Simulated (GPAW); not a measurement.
Some values are withheld and marked by numbers in brackets.

## A 8-layer slab of Mo(100) in an electric field

The cell holds 8 atoms: 8 Mo. Its edges and angles: a = 3.150 Å, b = 3.150 Å, c = 25.025 Å, α = 90.0°, β = 90.0°, γ = 90.0°. Vacuum lies along c.

```yaml
method: GPAW, PAW setups; slab in vacuum (and 2 further levels or steps)
program: GPAW 26.7.0
settings_of_one_run: mode pw, cutoff 400 eV, PBE, k mesh (10, 10), fermi-dirac smearing, smearing width 0.1 eV, nbands 160, dipole on, probe 4.8 Å
cost: 9 runs, 2.6 h in all on 1 thread of Arm Neoverse V2, shared host (the runs of this entry)
notes: The in-plane lattice was kept as typed, which isn’t the functional’s own and leaves some strain; spin-orbit coupling and temperature are left out.
work_function_upper_and_lower_face: 3.848 and 3.902 eV
dipole_along_the_normal: 0.00293 e Å
induced_dipole_per_field: [1]
out_of_plane_polarisability_per_area_alpha_eps_0_a: 15.3 Å
```

**Question.** What are the withheld values?

[1] induced dipole per field (Mo(100)): 0.836 e Å per V/Å. The field induces 0.836 e Å per V/Å, a polarisable thickness α/(ε0 A) of 15.3 Å beside 10.9 Å between the outermost nuclei. A perfect conductor would give the distance between its two image planes; a dielectric of thickness t gives t(1 - 1/ε).

[Logs are printed without paths, hosts, clocks, repeated set-up lines and the standing remarks that a program may print on its own settings, such as how far it seeks lower states.]

[Hosts, paths, dates, database ids (printed as entryN), source tags and the programs' standing remarks are cut or masked in the printed files.]
